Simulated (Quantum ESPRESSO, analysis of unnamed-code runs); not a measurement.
# Oxygen on a silicon site in silicon, charge +2: force constant, counter-mass and oxygen-18 shift of the highest local mode

An oxygen atom on a silicon site is light and strongly bonded, so it can vibrate above the frequencies of the host crystal. Such a local mode serves as an infrared fingerprint of the defect, and exchanging the oxygen isotope tests the assignment: a line carried by oxygen must move. We ask what force constant the line implies, how much mass moves against the oxygen, and where the line lies for oxygen-18.

The charge states established by experiment for this centre are the neutral and the negative one. The doubly positive state is treated here as a computed case.

## Two masses on a spring

In the Born–Oppenheimer and harmonic approximations the force constants depend on the electrons and the atomic positions, not on the nuclear masses. They are therefore the same for both isotopes.

We now replace the lattice by one body. The impurity, of mass m, vibrates against an effective mass χM, where M is the mass of one silicon neighbour:

ω² = k(1/m + 1/χM) = k/μ, with ω = 2πcν̃

The centre of mass stays at rest, so the amplitudes are inversely proportional to the masses. The impurity's share of the squared mass-weighted amplitude is then

p = χM/(m + χM), hence χM = pm/(1 − p)

If χM is kept fixed when m₁ is replaced by m₂, the spring constant cancels:

ν̃₂ = ν̃₁ √[(1/m₂ + 1/χM)/(1/m₁ + 1/χM)]

The limit χ → ∞ is an oxygen atom in a rigid cage, and χ = 1 is a free Si–O molecule.

## What the share already contains

For any harmonic lattice with force constants Φᵢⱼ and displacements uᵢ,

ω² = Σ Φᵢⱼuᵢuⱼ / Σ mᵢuᵢ²

This quotient is stationary with respect to the displacements of a normal mode. To first order, a change of the impurity mass therefore acts only through the denominator:

dω²/ω² = −p dm/m

Differentiating the two-mass formula at fixed χM gives the same slope. Once χM is taken from p, the model has the correct first-order isotope shift, however many atoms really move.

## The numbers for oxygen in silicon

| quantity | symbol | value | unit | origin |
| --- | --- | --- | --- | --- |
| local mode | ν~_1 | 823.10 | cm⁻¹ | computed [1] |
| highest mode carried mainly by host atoms among the displaced ones | ν~_h | 521.2 | cm⁻¹ | computed [1] |
| share of the squared mass-weighted amplitude on the O atom | p | 0.781 | – | computed [1] |
| its mass in the calculation | m_1 | 15.999 | u | tabulated atomic mass |
| mass of the new isotope | m_2 | 17.999 | u | tabulated isotope mass |
| mass of a nearest neighbour, Si (2 within 12 % of the shortest distance) | M | 28.09 | u | tabulated atomic mass |
| shortest distance to a neighbour | d | 1.697 | Å | computed [2] |

[1] Computed: Quantum ESPRESSO 7.5, plane-wave DFT, PBE, GBRV 1.5 PBE potentials; harmonic modes of the atoms near the defect from central differences of forces, the other atoms held.

[2] Computed: Quantum ESPRESSO 7.5, plane-wave DFT, PBE, GBRV 1.5 PBE potentials; relaxation of all atoms of a defect supercell at fixed charge in a uniform background.

Constants: u = 1.6605×10⁻²⁷ kg; c = 2.9979×10⁸ m/s.

The effective counter-mass follows from the share:

χM = 0.781 × 15.999 u/(1 − 0.781) = 57.1 u

χ = 57.1/28.09 = 2.03

The reduced mass is

μ = 15.999 × 57.1/(15.999 + 57.1) u = 12.50 u

In SI units this is 12.50 × 1.6605×10⁻²⁷ kg = 2.076×10⁻²⁶ kg. With a factor of 100 to turn cm⁻¹ into m⁻¹, the force constant is

k = μ(2πcν̃₁)²

k = 2.076×10⁻²⁶ kg × (2π × 2.9979×10⁸ × 100 × 823.10 s⁻¹)² = 499 N/m

The unit kg/s² is the same as N/m. This k belongs to the whole mode and is not the constant of a single Si–O bond.

For oxygen-18, with the counter-mass from the share,

ν̃₂ = 823.10 cm⁻¹ × √[(1/17.999 + 1/57.1)/(1/15.999 + 1/57.1)] = 786.57 cm⁻¹

The line moves down by 36.53 cm⁻¹, and the ratio of the two lines is

ν̃₁/ν̃₂ = 823.10/786.57 = 1.046

The two limiting cases are

rigid cage: ν̃₂⁽⁰⁾ = 823.10 cm⁻¹ × √(15.999/17.999) = 776.02 cm⁻¹

free diatomic: ν̃₂⁽¹⁾ = 823.10 cm⁻¹ × √[15.999 × (17.999 + 28.09)/(17.999 × (15.999 + 28.09))] = 793.43 cm⁻¹

The reference is the dynamical matrix of the same density-functional calculation, diagonalised again with the new oxygen mass.

| quantity | this estimate | held against | unit | estimate less reference |
| --- | --- | --- | --- | --- |
| counter-mass from the share against the dynamical matrix with the new mass | 786.57 | 786.60 (a) | cm⁻¹ | −0.030 |
| rigid cage against the dynamical matrix with the new mass | 776.02 | 786.60 (a) | cm⁻¹ | −11 |
| free diatomic against the dynamical matrix with the new mass | 793.43 | 786.60 (a) | cm⁻¹ | +6.8 |

(a) Full calculation, as in [1].

## What the agreement says about this defect

The estimate from the share agrees with the full matrix. Its difference of 0.030 cm⁻¹ lies within the rounding of the input values and of the reference, so it has no physical meaning. This is not evidence that the defect is a two-body oscillator, because p already holds the first-order answer. The comparison tests only whether a fixed counter-mass still serves over a finite mass change of about one eighth, and it does.

The two limits say more about the motion. The rigid cage puts the line 11 cm⁻¹ too low, because it gives the oxygen all the vibrational amplitude and so exaggerates the effect of its mass. The free diatomic puts it 6.8 cm⁻¹ too high, because it lets a single silicon atom take too large a share.

The value of χ fits the geometry. An oxygen atom at the centre of the site would have four equal neighbours, but here only two lie within 12 % of the shortest distance. The oxygen has moved off centre and bridges two silicon atoms. In a straight, symmetric bridge both silicon atoms would move together against the oxygen, which gives χ = 2.

The closeness to two is no proof of a straight bridge: in the relaxed structure the bridge is bent. In a bent bridge the silicon atoms also move across the axis, which raises their share of the amplitude without balancing the oxygen's momentum, and so lowers χ. Forces on the oxygen from other atoms can alter χ as well. The share alone does not separate these effects.

## How far to trust the predicted line

Estimate and reference share their force constants, so their agreement does not test the absolute line position. PBE commonly makes stretching frequencies of this kind a few per cent too low. The relative error in k is about twice as large. Both lines would move by some tens of cm⁻¹, but their separation by only about 1 cm⁻¹, and a common scaling of the force constants leaves the ratio unchanged. The ratio is therefore the safer quantity to compare with a spectrum.

Two smaller limits remain. Atoms held fixed in the calculation cannot take up amplitude, so p, and with it the isotope shift, is probably slightly too large. Anharmonicity is also left out, and it would affect the two isotopes slightly differently.

The oxygen-18 line stays well above the highest host-like mode of the displaced atoms, at 521.2 cm⁻¹, so the heavier isotope leaves the mode local. Within the harmonic picture, a measured isotope ratio can be read in reverse: it gives the share of the vibration carried by the oxygen.

Measured cost of this study's runs, whether or not they are used above (Quantum ESPRESSO's pw.x, PBE, cutoff 612.3 eV), all on 4 MPI ranks of Arm Neoverse V1, shared host:

| run | formula | atoms | charge | k-mesh | runs | wall time |
| --- | --- | --- | --- | --- | --- | --- |
| cell relaxation | Si | 2 | 0 | 7×7×7 | 1 | 8.1 s |
| relaxation of atoms | Si63O | 64 | +2 | – | 1 | 42 min |
| SCF | Si63O | 64 | +2 | – | 54 | 63 to 74 s each |
